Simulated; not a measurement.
# Bi2Te2Se quintuple layer monolayer in a perpendicular field, part 2 of 2

Aim: how the Bi2Te2Se quintuple layer monolayer screens a field along its normal, and what the field does to its bands. A positive field points along +c.

Plane-wave DFT, PBE-D3(BJ), built-in PAW.

So far. Step 2 (Relaxing the slab): The lattice constant a goes from 4.350 to 4.273 Å.

### 3. Atoms held, field 0

A sawtooth potential applies the field, turning back in the middle of the vacuum. With the dipole correction the typed value is the field outside the slab. The induced dipole is small, so the SCF threshold is tight.

The cell differs from the one that the last finished run ended in (c 45.400 → 25.265 Å).

File input.yaml:

```yaml
crystal:
  lattice:
    - [4.2725446585, 0.0, 0.0]
    - [-2.1362723293, 3.7001322131, 0.0]
    - [0.0, 0.0, 25.2649090082]
  atoms:
    - { symbol: Te, position: [0.3333333333, 0.6666666667, 0.3562253083] }
    - { symbol: Bi, position: [0.6666666667, 0.3333333333, 0.4266754355] }
    - { symbol: Se, position: [0.0, 0.0, 0.5] }
    - { symbol: Bi, position: [0.3333333333, 0.6666666667, 0.5733245645] }
    - { symbol: Te, position: [0.6666666667, 0.3333333333, 0.6437746917] }
kpoints:
  mp_grid: { grid: [12, 12, 1] }
  band_path:
    path: [[0, 0, 0], [0.5, 0, 0], [0.33333333, 0.33333333, 0], [0, 0, 0]]
    npoints: 16
hamiltonian:
  xc: pbe
  dispersion: d3bj
scf:
  occupations: { method: fermi_dirac, width: 0.02585 }
  convergence: { dr2_threshold: 1.0e-10 }
efield:
  axis: 3
  dipole_correction: true
  ramp_position: 0.97
  ramp_width: 0.06
  amplitude: 0
output:
  dos: { projected: true, e_range: [-6, 5] }
  write_potential: true
  write_density: true
  volumetric_format: npy
  elf: true
```

Run with:

```bash
dft run input.yaml --threads 4 --pin off --max-ram 6144MiB --backend cpu --events-out ev --progress --plain --runs-dir out
```

Numbers of over 12 decimals in the logs are rounded to 6 here.

The log of the run:

```text
[...]
Crystal: 5 atoms, lattice volume = 399.412 Å³
Basis set: ecut = 420 eV, 7759 PW (Γ)
Bands: 47, of which v1, the nominal top of the filled ones, is band 39 counted from 1 (38 counted from 0)
Symmetry: 6 space group operations
k-points: 19 of 144 (time reversal used)
[...]
SCF iter   1: F=—  HF=-44225.304394 eV  |F-HF|=—  |Δ(HF+E_count)|=         —  Δρ=1.17e-3  dr2=6.47e-2  ethr=1.77e-3  p=0.000 e·Å  D=9.90e-14 V/Å  ΔV_dip=-0.00 eV  dr2_dipole=2.38e-8  V_vac-E_F(+/−)=4.72/4.72 eV  ⟨swp⟩=10.6  Hψ=4353  notcnv=0  defer=3
efield: sawtooth ramp at fractional position 0.9700 (set: `efield.ramp_position`, or a place that a band, a saddle search or an elastic batch's reference lends), width 0.0600; the density the first Hamiltonian is built on has a dipole p = 0.000 e·Å; the dipole correction subtracts the counter field D = 9.90e-14 V/Å, which shifts the + side's vacuum level by -0.00 eV against the − side's; the planar-averaged density in the ramp window peaks in size at 7.7e-6 e/Å³
[...]
SCF iter   2: F=—  HF=-44225.312559 eV  |F-HF|=—  |Δ(HF+E_count)|=   8.17e-3  Δρ=1.72e-3  dr2=1.19e-1  ethr=8.29e-5  p=0.000 e·Å  D=3.15e-5 V/Å  ΔV_dip=-0.00 eV  dr2_dipole=3.89e-7  V_vac-E_F(+/−)=4.96/4.96 eV  ⟨swp⟩=3.2  Hψ=1409  notcnv=0  defer=30
[...]
SCF iter  12: F=-44225.301797 eV  HF=-44225.301797 eV  |F-HF|=1.46e-11  |Δ(HF+E_count)|=  1.82e-10  Δρ=6.30e-8  dr2=4.74e-11  ethr=1.00e-12  p=0.000 e·Å  D=9.35e-8 V/Å  ΔV_dip=-0.00 eV  dr2_dipole=8.10e-14  V_vac-E_F(+/−)=4.89/4.89 eV  ⟨swp⟩=10.0  Hψ=2588  notcnv=0
SCF 1 converged in 12 iterations: F = -44225.301797 eV  dr2 = 4.74e-11
[...]
NSCF: frozen V_eff on 49 k-points
efield: sawtooth ramp at fractional position 0.9700 (kept from the solve that this one continues, or follows in the run), width 0.0600; the density the first Hamiltonian is built on has a dipole p = 0.000 e·Å; the dipole correction subtracts the counter field D = 9.35e-8 V/Å, which shifts the + side's vacuum level by -0.00 eV against the − side's; the planar-averaged density in the ramp window peaks in size at 6.2e-6 e/Å³
[...]
SCF converged after 12 iterations
Free energy (F): -44225.301797 eV
[...]
Internal energy: -44225.301797 eV  (E = F + TS)
E sigma→0 (E₀):  -44225.301797 eV
Fermi energy:    0.740628 eV
Dipole field:    D = -0.000000 V/Å  (p = -0.000000 e·Å, saw-weighted, corrected)
Work function:   Φ+ = 4.8903 eV   Φ− = 4.8903 eV
Levels:          The Fermi level and band energies are counted from a zero that moves with the ramp; work functions are not
[...]
--- Band table (eV; the first three rows and the last of 19) ---
  k-point 0: bands = [... 35 lower, -0.3847, -0.1486, -0.0893, -0.0893, 1.1762, 2.0278, 2.0278, 2.7509, ... 4 higher]
  k-point 1: bands = [... 35 lower, -0.4734, -0.3497, -0.1051, 0.2505, 1.5707, 2.0285, 2.1463, 2.8439, ... 4 higher]
  k-point 2: bands = [... 35 lower, -0.7305, -0.1628, -0.1469, 0.0744, 1.7682, 2.4052, 2.5455, 3.0864, ... 4 higher]
  k-point 18: bands = [... 35 lower, -1.9750, -1.0683, -0.2250, -0.2250, 2.1207, 3.1790, 3.1790, 4.0146, ... 4 higher]
```

The job ended after 10 s (4 threads of Intel Xeon 6975P-C (Granite Rapids), shared host; peak memory 1.2 GiB; 39 s of CPU time).

The column dr2 measures how far the density is from self-consistency, as an energy; F and HF (Harris–Foulkes) agree once it is small.

This step gave:

```yaml
dipole_along_the_normal: -3.92e-7 e·Å
gap_along_the_path: 0.9205 eV
smallest_direct_gap_along_the_path: 1.242 eV
ionisation_energy_upper_face: 5.375 eV
electron_affinity_upper_face: 4.455 eV
gap_the_smaller_of_path_and_mesh: 0.9205 eV
```

Running mean over a fixed 2.7 Å (it still follows the layers) of the planar mean; the ramp of the sawtooth is left out. Table of electron's electrostatic potential energy less the Fermi level by z:

```csv
z (Å),electron's electrostatic potential energy less the Fermi level (eV)
3.5,4.89
4.0,4.89
4.5,4.89
5.0,4.89
5.5,4.88
6.0,4.83
6.5,4.65
7.0,3.98
7.5,3.05
8.0,2.31
8.5,0.947
9.0,-0.794
9.5,-3.22
10.0,-4.90
10.5,-5.60
11.0,-5.63
11.5,-5.19
12.0,-3.80
12.5,-2.16
13.0,-2.81
13.5,-4.59
14.0,-5.44
14.5,-5.70
15.0,-5.36
15.5,-4.25
16.0,-2.08
16.5,0.114
17.0,1.64
17.5,2.70
18.0,3.44
18.5,4.39
19.0,4.77
19.5,4.86
20.0,4.88
20.5,4.89
21.0,4.89
21.5,4.89
22.0,4.89
```

The density of states has structure finer than the step of the table below, so its rows give means over 0.25 eV, whole bins alone (the curve runs from -6 to 2.41 eV). Peaks (eV: height): -3.680: 12.4, -2.280: 9.46, -1.560: 19.2, -1.290: 9.63, -1.230: 12.0, -0.840: 12.8, 1.990: 11.8.

Table of density of states by energy, zero at the Fermi level of the run, which the smearing sets inside the gap; means over each step:

```csv
energy (eV),density of states (states/eV a cell)
-5.25,0
-5.00,1.50
-4.75,2.34
-4.50,1.44
-4.25,1.97
-4.00,2.45
-3.75,4.33
-3.50,3.78
-3.25,4.88
-3.00,3.88
-2.75,4.20
-2.50,5.35
-2.25,5.09
-2.00,2.88
-1.75,2.83
-1.50,5.96
-1.25,7.91
-1.00,4.83
-0.75,5.30
-0.50,1.86
-0.25,0
0.00,0
0.25,0
0.50,0.0388
0.75,0.188
1.00,1.08
1.25,2.75
1.50,5.49
1.75,4.60
2.00,4.56
2.25,5.82
```

Projected DOS per atom over height of the atomic layer and energy from the Fermi level. Layers: Te Bi Se Bi Te from below.

Values in states/eV, 22 rows by 5 columns, each cell a mean:
```
0.92 1.41 0.17 1.41 0.92
0.83 1.25 0.10 1.25 0.83
0.91 1.41 0.18 1.41 0.91
0.32 0.51 0.11 0.51 0.32
0.03 0.05 0.01 0.05 0.03
0.00 0.00 0.00 0.00 0.00
0.00 0.00 0.00 0.00 0.00
0.35 0.07 0.30 0.07 0.35
1.54 0.29 1.49 0.29 1.54
1.86 0.32 1.89 0.32 1.86
1.44 0.27 1.30 0.27 1.44
0.90 0.46 0.26 0.46 0.90
1.35 0.86 0.75 0.86 1.35
1.01 0.73 0.85 0.73 1.01
0.76 0.75 1.08 0.75 0.76
0.85 0.90 1.21 0.90 0.85
0.38 0.60 0.98 0.60 0.38
0.20 0.39 0.62 0.39 0.20
0.22 0.44 0.64 0.44 0.22
0.12 0.25 0.35 0.25 0.12
0.00 0.00 0.00 0.00 0.00
0.00 0.00 0.00 0.00 0.00
```
Columns: height of the atomic layer (Å) from 9 to 16.3; rows upwards: energy from the Fermi level (eV) from -5.96 to 2.41.

The electronic bands at the labelled points (eV, zero at the Fermi level of the run, which the smearing sets inside the gap):

```csv
point,band 36,band 37,band 38,band 39,band 40,band 41,band 42,band 43
Γ,-1.13,-0.89,-0.83,-0.83,0.44,1.29,1.29,2.01
halfway,-1.78,-1.52,-0.97,-0.60,0.97,1.88,2.29,2.58
M,-2.28,-1.57,-1.19,-1.17,1.17,1.92,1.98,2.90
halfway,-2.53,-1.53,-1.30,-0.85,1.69,1.74,2.24,3.18
K,-2.72,-1.81,-0.97,-0.97,1.38,2.44,2.44,3.27
halfway,-1.91,-1.34,-0.83,-0.76,1.56,1.70,2.06,2.73
Γ,-1.13,-0.89,-0.83,-0.83,0.44,1.29,1.29,2.01
```

ELF in the ca plane at fractional y = 0.333, with atoms of Bi and Te within 0.2 Å of it. It is the smooth field of the valence electrons, not physical close to the nuclei.

Ten even steps from '0' (0.00) to '9' (0.77), each cell a mean:
```
00000000000000012456654444433343212346877898
00000000000000000122334555553211001367655689
00000000000000000001134421464200001466410379
00000000000000000000135322255200001466301169
00000000000000000001134422454200001366411379
00000000000000001123334555543211101367655789
00000000000000013566654444433443212346788898
00000000000000136788876422225776333334456553
00000000000001247888877421147887434433221100
00000000000001247898876421137887434433222110
00000000000000135788876432225675323334566664
```
Columns run along c (16.0 Å, from fractional 0.07 to 0.71 of the cell), rows up along a (4.3 Å). Atoms in or near the plane, at fractional coordinates: Bi at (0.43, 0.67), Te at (0.64, 0.67).

Electrostatic potential energy in the ca plane at fractional y = 0.333, with atoms of Bi and Te within 0.2 Å of it. With pseudopotentials it is smooth inside the atoms' cores, unlike the true potential.

Values in eV, 6 rows by 16 columns, each cell a mean:
```
  6   6   6   6   5   3  -7 -16   0   4   3   0 -10  -4   5   6
  6   6   6   6   5   2 -24 -33  -6   4   4  -6   2  -7   4   6
  6   6   6   6   5   2 -21 -32  -5   4   4  -5  -3  -8   4   6
  6   6   6   5   4   2  -3  -7   2   3   2   0  -6   0   5   6
  6   6   6   5   3  -1   2   3   2   1  -2  -1   3   5   5   6
  6   6   6   5   3   0   2   2   2   2  -1   0   3   4   5   6
```
Columns run along c (16.0 Å, from fractional 0.15 to 0.78 of the cell; values clipped at the 3rd and 97th percentile), rows up along a (4.3 Å). Atoms in or near the plane, at fractional coordinates: Bi at (0.43, 0.67), Te at (0.64, 0.67).

Valence density in the ca plane at fractional y = 0.333, with atoms of Bi and Te within 0.2 Å of it. It is the smooth field of the valence electrons, not physical close to the nuclei.

Ten steps, logarithmic in the rise over the least value, from '0' (0 e/Å³) to '9' (15 e/Å³), each cell a mean:
```
00000000000000000001111222211111001111222211
00000000000000000000112455421100000112355431
00000000000000000000013677642100000113589742
00000000000000000000014788752100000113699852
00000000000000000000013677642100000113588742
00000000000000000000112355421100000112344421
00000000000000000001111222211111111111222210
00000000000000000011111111111111111111111100
00000000000000000112221100011222112211100000
00000000000000000112221100011222112211100000
00000000000000000011111111111111111111111100
```
Columns run along c (16.0 Å, from fractional 0.07 to 0.71 of the cell), rows up along a (4.3 Å). Atoms in or near the plane, at fractional coordinates: Bi at (0.43, 0.67), Te at (0.64, 0.67).

The gap is 0.92 eV, with the valence edge 5.38 eV and the conduction edge 4.45 eV under the upper vacuum level. Spin-orbit coupling, left out in this run, matters for the bands of elements this heavy.

### 4. Atoms held, field 0.1 V/Å

Changes to input.yaml since step 3:

```diff
@@ -27,5 +27,4 @@
   ramp_width: 0.06
-  amplitude: 0
+  amplitude: 0.1
 output:
-  dos: { projected: true, e_range: [-6, 5] }
   write_potential: true
@@ -33,2 +32 @@
   volumetric_format: npy
-  elf: true
```

The log of the run:

```text
[...]
Crystal: 5 atoms, lattice volume = 399.412 Å³
Basis set: ecut = 420 eV, 7759 PW (Γ)
Bands: 47, of which v1, the nominal top of the filled ones, is band 39 counted from 1 (38 counted from 0)
Symmetry: 6 space group operations
k-points: 19 of 144 (time reversal used)
[...]
k-point 0: bands = [... 35 lower, -0.3854, -0.1488, -0.0895, -0.0895, 1.1756, 2.0273, 2.0273, 2.7504, ... 4 higher]
  k-point 1: bands = [... 35 lower, -0.4741, -0.3501, -0.1054, 0.2501, 1.5701, 2.0279, 2.1458, 2.8434, ... 4 higher]
  k-point 2: bands = [... 35 lower, -0.7311, -0.1634, -0.1474, 0.0741, 1.7676, 2.4047, 2.5447, 3.0859, ... 4 higher]
  k-point 18: bands = [... 35 lower, -1.9713, -1.0688, -0.2260, -0.2249, 2.1201, 3.1764, 3.1802, 4.0140, ... 4 higher]
[key lines of the parts left out:]
SCF converged after 15 iterations
Free energy (F): -44225.306009 eV
Fermi energy:    0.740181 eV
Dipole field:    D = 0.038163 V/Å  (p = 0.084237 e·Å, saw-weighted, corrected)
```

Wall time 11 s (4 threads); peak memory 1 GiB.

The dipole is 0.0842 e·Å, and the gap 0.920 eV.

### 5. Atoms held, field -0.1 V/Å

Changes to input.yaml since step 4:

```diff
@@ -27,3 +27,3 @@
   ramp_width: 0.06
-  amplitude: 0.1
+  amplitude: -0.1
 output:
```

The log of the run:

```text
[...]
Crystal: 5 atoms, lattice volume = 399.412 Å³
Basis set: ecut = 420 eV, 7759 PW (Γ)
Bands: 47, of which v1, the nominal top of the filled ones, is band 39 counted from 1 (38 counted from 0)
Symmetry: 6 space group operations
k-points: 19 of 144 (time reversal used)
[...]
k-point 0: bands = [... 35 lower, -0.3854, -0.1488, -0.0895, -0.0895, 1.1756, 2.0273, 2.0273, 2.7504, ... 4 higher]
  k-point 1: bands = [... 35 lower, -0.4741, -0.3501, -0.1054, 0.2501, 1.5701, 2.0279, 2.1458, 2.8434, ... 4 higher]
  k-point 2: bands = [... 35 lower, -0.7311, -0.1634, -0.1474, 0.0741, 1.7676, 2.4047, 2.5447, 3.0859, ... 4 higher]
  k-point 18: bands = [... 35 lower, -1.9713, -1.0688, -0.2260, -0.2249, 2.1201, 3.1764, 3.1802, 4.0140, ... 4 higher]
[key lines of the parts left out:]
SCF converged after 15 iterations
Free energy (F): -44225.306009 eV
Fermi energy:    0.740180 eV
Dipole field:    D = -0.038163 V/Å  (p = -0.084237 e·Å, saw-weighted, corrected)
```

Elapsed: 11 s, on 4 threads; peak memory 1 GiB.

The dipole is -0.0842 e·Å, and the gap 0.920 eV.

### 6. Response, atoms held

This step: plane-wave DFT, PBE-D3(BJ), built-in PAW; response to a field along the normal, atoms held.

The dipoles give the slope, and the difference of two potentials shows where the field is screened.

This step gave:

```yaml
equivalent_conductor_thickness_p_eps_0ae: 9.642 Å
distance_between_the_outer_atoms: 7.265 Å
```

Dipole of the cell against applied field:

```csv
applied field (V/Å),dipole of the cell (e·Å)
-0.1000,-0.0842
0.0000,-3.9e-7
0.1000,0.0842
```

Local field over the applied field, running mean. From the potentials at -0.1 and 0.1 V/Å; running mean over 2.5 Å. The local field over applied field by z:

```csv
z (Å),local field over applied field
5,0.993
6,0.949
7,0.756
8,0.414
9,0.111
10,0.0165
11,0.0262
12,0.0412
13,0.0409
14,0.0320
15,0.0154
16,0.0636
17,0.322
18,0.672
19,0.918
20,0.988
21,0.999
```

Electrons, planar mean, per unit field. Induced electron density against z:

z (Å), induced electron density (e/Å³ per V/Å) and a bar from the least value:
```
        5    0.00003 #############
        6    0.00025 ##############
        7    0.00149 #####################
        8    0.00318 ##############################
        9    0.00085 #################
       10   -0.00007 ############
       11   -0.00020 ############
       12    0.00016 #############
       13   -0.00013 ############
       14   -0.00002 #############
       15    0.00047 ###############
       16   -0.00044 ##########
       17   -0.00232 
       18   -0.00217 #
       19   -0.00042 ##########
       20   -0.00006 ############
       21   -0.00001 #############
```

The smaller of the gaps on the path and on the k-mesh, counted as 0 under 0.03 eV. The gap stays at 0.920 eV for applied field from -0.1 to 0.1 V/Å.

By hand: between -0.1 and 0.1 V/Å the dipole changes by 0.1685 e·Å, a slope of 0.8424 e·Å²/V. A perfect conductor of thickness t has p = ε₀AEt, so t = 180.95 × 0.8424 / 15.809 = 9.64 Å (e/ε₀ = 180.95 V·Å, A in Å²).

The induced dipole is that of a conductor 9.64 Å thick.

### 7. Outcome

```
gap without field                          : 0.921 eV
ionisation energy, upper face              : 5.38 eV
electron affinity, upper face              : 4.45 eV
equivalent conductor thickness, atoms held : 9.64 Å
```

In words: The induced dipole equals that of a perfect conductor 9.64 Å thick, while the outer atoms lie 7.26 Å apart; an out-of-plane ε follows only once a thickness t is chosen, by 1 − 1/ε = 9.64 Å / t. The gap stays within 0.01 eV of 0.92 eV over the fields run, up to 0.1 V/Å in size. Semilocal functionals give gaps that are too small, and excitons are not included. Spin-orbit coupling is left out, which matters for the bands of elements this heavy.

[Logs are printed without paths, hosts, clocks, repeated set-up lines and the standing remarks that a program may print on its own settings, such as how far it seeks lower states.]

[Hosts, paths, dates, database ids (printed as entryN), source tags and the programs' standing remarks are cut or masked in the printed files.]

[Maps of the electrostatic potential energy from the program leave out the sawtooth potential of an applied field or a dipole correction, so their vacuum need not be flat; planar profiles and work functions include it.]
